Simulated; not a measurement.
# SrMgAl4Si4 (Mg on 50 % of the Sr sites, one arrangement): unfolded bands

How much of the parent's band structure survives the second element in SrMgAl4Si4 (Mg on 50 % of the Sr sites, one arrangement)?

Calculated with an electronic-structure code; DFT, PBE, plane-wave PAW, default files, scalar-relativistic.

The structure was built from a prototype and need not be the compound's stable phase.

## (1) The structure

It takes space group P2/m (No. 10, monoclinic). Conventional cell: a = 7.059 Å, b = 4.137 Å, c = 7.165 Å, α = 90.00°, β = 90.00°, γ = 90.00°. Mg has 6 Si at 3.09 Å nearest. Nearest to Sr lie 6 Si at 3.09 Å. Nearest to Si lie 4 Al at 2.44 to 2.49 Å and 1 Mg at 3.09 Å and 2 Sr at 3.09 Å. Nearest to Si lie 4 Al at 2.44 to 2.49 Å and 2 Mg at 3.09 Å and 1 Sr at 3.09 Å. Nearest to Al lie 4 Si at 2.44 to 2.49 Å. Al has 4 Si at 2.44 to 2.49 Å nearest. It derives from SrAl2Si2. How the cell was made: substitutional alloy; site: Sr; solute: Mg; fraction 0.5; sites picked by the rule 'random', which a small cell need not show; lattice typed at the start. Farther neighbours are not listed.

## (2) Relaxation

Atoms near a foreign or missing neighbour move off the ideal sites, so they are relaxed first.

Input file input.yaml:

```yaml
crystal:
  lattice:
    - [-4.136880837, 0.0, 7.059339305]
    - [-4.136880837, 0.0, -7.059339305]
    - [4.136880837, -7.1652877945, 0.0]
  atoms:
    - { symbol: Mg, position: [0.5, 0.5, 0.5] }
    - { symbol: Sr, position: [0.5, 0.5, 0.0] }
    - { symbol: Mg, position: [0.0, 0.0, 0.5] }
    - { symbol: Sr, position: [0.0, 0.0, 0.0] }
    - { symbol: Si, position: [0.4723646584, 0.1943020084, 0.1666666667] }
    - { symbol: Si, position: [0.4723646584, 0.1943020084, 0.6666666666] }
    - { symbol: Si, position: [0.9723646584, 0.6943020084, 0.1666666667] }
    - { symbol: Si, position: [0.9723646584, 0.6943020084, 0.6666666666] }
    - { symbol: Si, position: [0.5276353416, 0.8056979916, 0.3333333334] }
    - { symbol: Si, position: [0.5276353416, 0.8056979916, 0.8333333334] }
    - { symbol: Si, position: [0.0276353417, 0.3056979916, 0.3333333334] }
    - { symbol: Si, position: [0.0276353417, 0.3056979916, 0.8333333334] }
    - { symbol: Al, position: [0.6453811184, 0.0212855484, 0.1666666667] }
    - { symbol: Al, position: [0.6453811184, 0.0212855484, 0.6666666666] }
    - { symbol: Al, position: [0.1453811184, 0.5212855484, 0.1666666667] }
    - { symbol: Al, position: [0.1453811184, 0.5212855484, 0.6666666666] }
    - { symbol: Al, position: [0.3546188816, 0.9787144517, 0.3333333334] }
    - { symbol: Al, position: [0.3546188816, 0.9787144517, 0.8333333334] }
    - { symbol: Al, position: [0.8546188817, 0.4787144516, 0.3333333334] }
    - { symbol: Al, position: [0.8546188817, 0.4787144516, 0.8333333334] }
kpoints:
  mp_grid: { grid: [6, 6, 6] }
scf:
  occupations: { method: fermi_dirac, width: 0.05 }
  n_extra_bands: 22
hamiltonian:
  xc: pbe
  pseudopotentials: { kind: paw }
output:
  forces: true
relax:
  f_tol: 0.04
  max_steps: 40
```

Launch:

```sh
$ dft run input.yaml --threads 4 --pin off --max-ram 12288MiB --backend cpu --events-out ev --progress --plain --runs-dir out
```

Numbers of over 12 decimals in the logs are rounded to 6 here.

What it wrote:

```text
scf.n_extra_bands = 22 over 48 filled bands (N_el = 96.0): the run solves 70 bands
Engine: dft, aarch64-unknown-linux-gnu
Pseudopotentials: kind: paw
Pseudopotential: Mg, paw, valence charge 10, recommended cutoff 420 eV (normal), Mg.paw
Pseudopotential: Sr, paw, valence charge 10, recommended cutoff 420 eV (normal), Sr.paw
Pseudopotential: Si, paw, valence charge 4, recommended cutoff 420 eV (normal), Si.paw
Pseudopotential: Al, paw, valence charge 3, recommended cutoff 420 eV (normal), Al.paw
Functional definition: PBE
  parameter kappa = 0.804
  parameter beta = 0.066725
  exchange = pbe_x(kappa = kappa, mu = beta*pi^2/3)
  correlation = pbe_c(beta = beta)
Crystal: 20 atoms, lattice volume = 418.505 Å³
Basis set: ecut = 420 eV, 8201 PW (Γ), exchange–correlation on 120×120×120 points (8 copies of the dense FFT grid, shifted against one another)
Bands: 70, of which v1, the nominal top of the filled ones, is band 48 counted from 1 (47 counted from 0)
Symmetry: 8 space group operations
Space group: P2/m (ITA 10), of the structure as read, at distance tolerance 7.5e-5 Å
k-points: 68 of 216
Non-local potential: Mg, projectors of the file, l = 0: 3, l = 1: 2, l = 2: 1
Non-local potential: Sr, projectors of the file, l = 0: 3, l = 1: 2, l = 2: 2
Non-local potential: Si, projectors of the file, l = 0: 2, l = 1: 2, l = 2: 2
Non-local potential: Al, projectors of the file, l = 0: 2, l = 1: 2, l = 2: 1
PAW form: soft (Blöchl's): semilocal exchange-correlation on the pseudo side does not see the compensation charge
PAW one-centre angular grid: Mg, 110 points (default); XC on 64 Gauss nodes
PAW one-centre angular grid: Sr, 110 points (default); XC on 64 Gauss nodes
PAW one-centre angular grid: Si, 110 points (default); XC on 64 Gauss nodes
PAW one-centre angular grid: Al, 110 points (default); XC on 64 Gauss nodes
Initial density: superposition of atomic densities (neutral atoms: chi_scale 0, normalization atom), corrected by the library's trained network
Initial wavefunctions: pseudopotential atomic-orbital guess
Functional: x = pbe(κ = 0.804, μ = 0.219515), c = pbe(β = 0.066725)
SCF iter   1: F=—  HF=-20324.304131 eV  |F-HF|=—  |Δ(HF+E_count)|=         —  Δρ=1.67e-3  dr2=3.85e-2  ethr=1.77e-3  ⟨swp⟩=8.0  Hψ=25091  notcnv=0  defer=251
preconditioner: auto → Kerker (q_TF=auto, 2.135 Å⁻¹)  [metal: Δε(μ)=0.025 eV  Ē_g=6.865 eV  σ=0.050 eV  W_gap=0.12  n_scr=70 (ndim 8)  ℏωp=14.5 eV  f_vac=0.000  D(μ)=2.35/eV (n_scr^D=12)]
SCF iter   2: F=—  HF=-20324.302301 eV  |F-HF|=—  |Δ(HF+E_count)|=   1.83e-3  Δρ=1.03e-3  dr2=1.50e-2  ethr=4.01e-5  ⟨swp⟩=2.2  Hψ=7598  notcnv=0  defer=463
SCF iter   3: F=—  HF=-20324.300085 eV  |F-HF|=—  |Δ(HF+E_count)|=   2.22e-3  Δρ=2.32e-4  dr2=4.39e-4  ethr=1.56e-5  ⟨swp⟩=2.0  Hψ=5689  notcnv=0  defer=463
SCF iter   4: F=—  HF=-20324.300035 eV  |F-HF|=—  |Δ(HF+E_count)|=   5.00e-5  Δρ=1.07e-4  dr2=1.14e-4  ethr=4.58e-7  ⟨swp⟩=2.4  Hψ=6806  notcnv=0  defer=463
iter 5 did not close the SCF: its close was put off for the readings that it lacked (scf_convergence_deferred on its scf_iter line)
SCF iter   5: F=-20324.300037 eV  HF=-20324.300038 eV  |F-HF|=6.24e-7  |Δ(HF+E_count)|=   3.02e-6  Δρ=3.36e-5  dr2=6.79e-6  ethr=1.18e-7  ⟨swp⟩=2.5  Hψ=6709  notcnv=0  defer=463
SCF iter   6: F=-20324.300039 eV  HF=-20324.300039 eV  |F-HF|=4.08e-7  |Δ(HF+E_count)|=   9.20e-7  Δρ=1.23e-5  dr2=1.16e-6  ethr=7.08e-9  ⟨swp⟩=2.2  Hψ=13277  notcnv=0
SCF 1 converged in 6 iterations: F = -20324.300039 eV  dr2 = 1.16e-6
  greatest PAW one-centre occupation: 1.000 electrons in one spin orbital (limit 2), on the Mg atom at site 2 (counted from 0), in its partial waves of l = 0
relax step   1: F+E_penalty+E_count = -20324.30003898 eV  Δ(F+E_penalty+E_count) = +0.000e0 eV  max|allowed force component| = 1.431e0 eV/Å  Δτ_max = 0.0000 Å  (6 SCF iters, dr2 threshold 4.00e-5 eV, accepted)
Initial density: handed on by an earlier stage of this run
Initial wavefunctions: those handed on with the density
iter 1 solved again at ethr=6.28e-4 eV; its pass at ethr=3.10e-3 eV (dr2=6.03e-1 eV) is discarded
SCF iter   1: F=—  HF=-20325.225182 eV  |F-HF|=—  |Δ(HF+E_count)|=         —  Δρ=6.33e-3  dr2=5.94e-1  ethr=6.28e-4  ⟨swp⟩=1.3  Hψ=18974  notcnv=0  defer=747
preconditioner: auto → Kerker (q_TF=auto, 2.135 Å⁻¹)  [metal: Δε(μ)=0.013 eV  Ē_g=6.790 eV  σ=0.050 eV  W_gap=0.06  n_scr=70 (ndim 8)  ℏωp=14.5 eV  f_vac=0.000  D(μ)=2.29/eV (n_scr^D=12)]
SCF iter   2: F=—  HF=-20325.151175 eV  |F-HF|=—  |Δ(HF+E_count)|=   7.40e-2  Δρ=3.78e-3  dr2=2.16e-1  ethr=6.19e-4  ⟨swp⟩=1.4  Hψ=4060  notcnv=0  defer=747
SCF iter   3: F=—  HF=-20325.112739 eV  |F-HF|=—  |Δ(HF+E_count)|=   3.84e-2  Δρ=5.01e-4  dr2=2.55e-3  ethr=2.25e-4  ⟨swp⟩=3.0  Hψ=6721  notcnv=0  defer=750
SCF iter   4: F=—  HF=-20325.112286 eV  |F-HF|=—  |Δ(HF+E_count)|=   4.53e-4  Δρ=1.21e-4  dr2=1.89e-4  ethr=2.65e-6  ⟨swp⟩=2.1  Hψ=6455  notcnv=0  defer=755
SCF iter   5: F=-20325.112255 eV  HF=-20325.112262 eV  |F-HF|=6.87e-6  |Δ(HF+E_count)|=   2.42e-5  Δρ=4.59e-5  dr2=1.26e-5  ethr=1.04e-7  ⟨swp⟩=3.0  Hψ=17481  notcnv=0
SCF 2 converged in 5 iterations: F = -20325.112255 eV  dr2 = 1.26e-5
relax step   2: F+E_penalty+E_count = -20325.11225473 eV  Δ(F+E_penalty+E_count) = -8.122e-1 eV  max|allowed force component| = 2.732e-1 eV/Å  Δτ_max = 0.1901 Å  (5 SCF iters, dr2 threshold 1.00e-4 eV, accepted)
SCF iter   1: F=—  HF=-20325.195522 eV  |F-HF|=—  |Δ(HF+E_count)|=         —  Δρ=2.27e-3  dr2=7.52e-2  ethr=6.65e-4  ⟨swp⟩=4.1  Hψ=10335  notcnv=0  defer=777
preconditioner: auto → Kerker (q_TF=auto, 2.135 Å⁻¹)  [metal: Δε(μ)=0.016 eV  Ē_g=6.785 eV  σ=0.050 eV  W_gap=0.08  n_scr=70 (ndim 8)  ℏωp=14.5 eV  f_vac=0.000  D(μ)=2.28/eV (n_scr^D=12)]
SCF iter   2: F=—  HF=-20325.185797 eV  |F-HF|=—  |Δ(HF+E_count)|=   9.73e-3  Δρ=1.35e-3  dr2=2.65e-2  ethr=7.83e-5  ⟨swp⟩=1.2  Hψ=5559  notcnv=0  defer=758
SCF iter   3: F=—  HF=-20325.180932 eV  |F-HF|=—  |Δ(HF+E_count)|=   4.86e-3  Δρ=1.66e-4  dr2=2.43e-4  ethr=2.76e-5  ⟨swp⟩=2.0  Hψ=5434  notcnv=0  defer=758
SCF iter   4: F=—  HF=-20325.180887 eV  |F-HF|=—  |Δ(HF+E_count)|=   4.52e-5  Δρ=4.18e-5  dr2=1.92e-5  ethr=2.53e-7  ⟨swp⟩=2.2  Hψ=6207  notcnv=0  defer=758
SCF iter   5: F=-20325.180885 eV  HF=-20325.180885 eV  |F-HF|=5.71e-7  |Δ(HF+E_count)|=   1.91e-6  Δρ=1.31e-5  dr2=1.35e-6  ethr=4.86e-9  ⟨swp⟩=5.0  Hψ=15624  notcnv=0
SCF 3 converged in 5 iterations: F = -20325.180885 eV  dr2 = 1.35e-6
relax step   3: F+E_penalty+E_count = -20325.18088457 eV  Δ(F+E_penalty+E_count) = -6.863e-2 eV  max|allowed force component| = 5.178e-2 eV/Å  Δτ_max = 0.0611 Å  (5 SCF iters, dr2 threshold 4.66e-6 eV, accepted)
SCF iter   1: F=—  HF=-20325.184887 eV  |F-HF|=—  |Δ(HF+E_count)|=         —  Δρ=6.04e-4  dr2=1.75e-3  ethr=7.67e-5  ⟨swp⟩=4.0  Hψ=10645  notcnv=0  defer=760
preconditioner: auto → Kerker (q_TF=auto, 2.135 Å⁻¹)  [metal: Δε(μ)=0.016 eV  Ē_g=6.794 eV  σ=0.050 eV  W_gap=0.08  n_scr=70 (ndim 8)  ℏωp=14.5 eV  f_vac=0.000  D(μ)=2.30/eV (n_scr^D=12)]
SCF iter   2: F=—  HF=-20325.184749 eV  |F-HF|=—  |Δ(HF+E_count)|=   1.38e-4  Δρ=3.77e-4  dr2=7.01e-4  ethr=1.83e-6  ⟨swp⟩=1.0  Hψ=5511  notcnv=0  defer=760
SCF iter   3: F=—  HF=-20325.184656 eV  |F-HF|=—  |Δ(HF+E_count)|=   9.31e-5  Δρ=3.23e-5  dr2=5.80e-6  ethr=7.30e-7  ⟨swp⟩=2.0  Hψ=5256  notcnv=0  defer=760
SCF iter   4: F=—  HF=-20325.184652 eV  |F-HF|=—  |Δ(HF+E_count)|=   4.32e-6  Δρ=8.61e-6  dr2=6.25e-7  ethr=6.04e-9  ⟨swp⟩=2.0  Hψ=6214  notcnv=0  defer=760
SCF iter   5: F=-20325.184652 eV  HF=-20325.184652 eV  |F-HF|=3.17e-10  |Δ(HF+E_count)|=   9.81e-8  Δρ=2.62e-6  dr2=5.94e-8  ethr=1.04e-10  ⟨swp⟩=5.0  Hψ=16838  notcnv=0
SCF 4 converged in 5 iterations: F = -20325.184652 eV  dr2 = 5.94e-8
relax step   4: F+E_penalty+E_count = -20325.18465189 eV  Δ(F+E_penalty+E_count) = -3.767e-3 eV  max|allowed force component| = 1.805e-2 eV/Å  Δτ_max = 0.0157 Å  (5 SCF iters, accepted)
SCF converged after 5 iterations
Free energy (F): -20325.184652 eV
Harris-Foulkes:  -20325.184652 eV  (|F-HF|=3.17e-10)
Internal energy: -20325.164893 eV  (E = F + TS)
E sigma→0 (E₀):  -20325.174773 eV
Entropy (-TS):   -0.019758 eV (-0.988 meV/atom)
Fermi energy:    6.792316 eV
--- Per-component energies (eV) ---
  E_band       = -797.704277
  E_kinetic    = 1143.416722
  E_local      = -5359.772179  (includes V_loc(G=0)·N_el)
  E_nonlocal   = 886.800072
  E_hartree    = 1861.452201
  E_xc         = -1161.911486
  E_vxc        = -1001.881687  (∫ρ·V_xc dr)
  E_paw        = -13816.505162  (= ΣΔE_a)
  E_vpaw       = -189.169062  (= ΣTr[D̂ρ^β])
  E_aug_tail   = 0.000028  (compensation charges beyond the density's cutoff)
  E_ewald      = -3878.645089
  E_smearing   = -0.019758  (= −TS)
  E_closure    = 0.000000  (closes the sum)
  Σ components = -20325.184652   (vs F -20325.184652, Δ=0.00e0)
--- Forces (eV/Å), atoms counted from 1 ---
  atom   1  Mg     0.00000000     0.00000000     0.00000000
  atom   2  Sr    -0.00000000    -0.00000000     0.00000000
  atom   3  Mg     0.00000000     0.00000000     0.00000000
  atom   4  Sr    -0.00000000    -0.00000000     0.00000000
  atom   5  Si     0.00000000     0.01805417     0.00428585
  atom   6  Si    -0.00000000    -0.00141172     0.00761664
  atom   7  Si     0.00000000     0.01805417     0.00428585
  atom   8  Si    -0.00000000    -0.00141172     0.00761664
  atom   9  Si     0.00000000     0.00141172    -0.00761664
  atom  10  Si    -0.00000000    -0.01805417    -0.00428585
  atom  11  Si     0.00000000     0.00141172    -0.00761664
  atom  12  Si    -0.00000000    -0.01805417    -0.00428585
  atom  13  Al     0.00000000    -0.00168523     0.00440615
  atom  14  Al     0.00000000    -0.00883636     0.00669333
  atom  15  Al     0.00000000    -0.00168523     0.00440615
  atom  16  Al     0.00000000    -0.00883636     0.00669333
  atom  17  Al    -0.00000000     0.00883636    -0.00669333
  atom  18  Al    -0.00000000     0.00168523    -0.00440615
  atom  19  Al    -0.00000000     0.00883636    -0.00669333
  atom  20  Al    -0.00000000     0.00168523    -0.00440615
  max |Σ_I F_I| component: 1.82e-17 eV/Å
--- Relaxed structure (4 steps of the walk, 4 accepted, 0 SCFs on fresh bases) ---
  F+E_penalty+E_count = -20325.18465189 eV   max|allowed force component| = 1.805e-2 eV/Å
  atoms:
    - { symbol: Mg, position: [0.5, 0.5, 0.500000] }
    - { symbol: Sr, position: [0.5, 0.5, -1.3841472654974924e-17] }
    - { symbol: Mg, position: [5.818119549387598e-17, 5.284110696863967e-17, 0.500000] }
    - { symbol: Sr, position: [3.745298957211286e-18, -1.59478956802502e-18, -1.3841472654974924e-17] }
    - { symbol: Si, position: [0.473984, 0.199217, 0.173201] }
    - { symbol: Si, position: [0.449188, 0.201937, 0.651125] }
    - { symbol: Si, position: [0.973984, 0.699217, 0.173201] }
    - { symbol: Si, position: [0.949188, 0.701937, 0.651125] }
    - { symbol: Si, position: [0.550812, 0.798063, 0.348875] }
    - { symbol: Si, position: [0.526016, 0.800783, 0.826799] }
    - { symbol: Si, position: [0.050812, 0.298063, 0.348875] }
    - { symbol: Si, position: [0.026016, 0.300783, 0.826799] }
    - { symbol: Al, position: [0.658199, 0.015863, 0.174062] }
    - { symbol: Al, position: [0.640939, 0.026117, 0.667056] }
    - { symbol: Al, position: [0.158199, 0.515863, 0.174062] }
    - { symbol: Al, position: [0.140939, 0.526117, 0.667056] }
    - { symbol: Al, position: [0.359061, 0.973883, 0.332944] }
    - { symbol: Al, position: [0.341801, 0.984137, 0.825938] }
    - { symbol: Al, position: [0.859061, 0.473883, 0.332944] }
    - { symbol: Al, position: [0.841801, 0.484137, 0.825938] }
```

The job ended after 1.7 min (4 threads of Arm Neoverse V1, shared host; peak memory 1.9 GiB).

Step by step:

```tsv
step	energy less that of the first step (eV)	largest force component (eV/Å)
1	0.0000	1.4310
2	-0.8122	0.2732
3	-0.8808	0.0518
4	-0.8846	0.0181
```

Forces are held to the 8 operations that the run works with; a distortion that breaks them can't arise in this run.

The atoms that moved most (Å):

```tsv
atom	dx	dy	dz	length
Si9	0.000	-0.111	0.218	0.244
Si8	0.000	0.111	-0.218	0.244
Si6	0.000	0.111	-0.218	0.244
Si11	0.000	-0.111	0.218	0.244
Al20	0.000	0.053	-0.129	0.139
Al15	0.000	-0.053	0.129	0.139
Al13	0.000	-0.053	0.129	0.139
Al18	0.000	0.053	-0.129	0.139
```

This step gave:

```
free energy             : -20325.1847 eV
energy at zero smearing : -20325.1748 eV
smearing term TS        : 0.01976 eV
Fermi energy            : 6.792 eV
symmetry operations     : 8
```

The relaxation ends 44 meV an atom lower, with a largest force component of 0.018 eV/Å.

[end of part 1 of 3]

[Logs are printed without paths, hosts, clocks, repeated set-up lines and the standing remarks that a program may print on its own settings, such as how far it seeks lower states.]

[Hosts, paths, dates, database ids (printed as entryN), source tags and the programs' standing remarks are cut or masked in the printed files.]

[Maps of the electrostatic potential energy from the program leave out the sawtooth potential of an applied field or a dipole correction, so their vacuum need not be flat; work functions include it.]
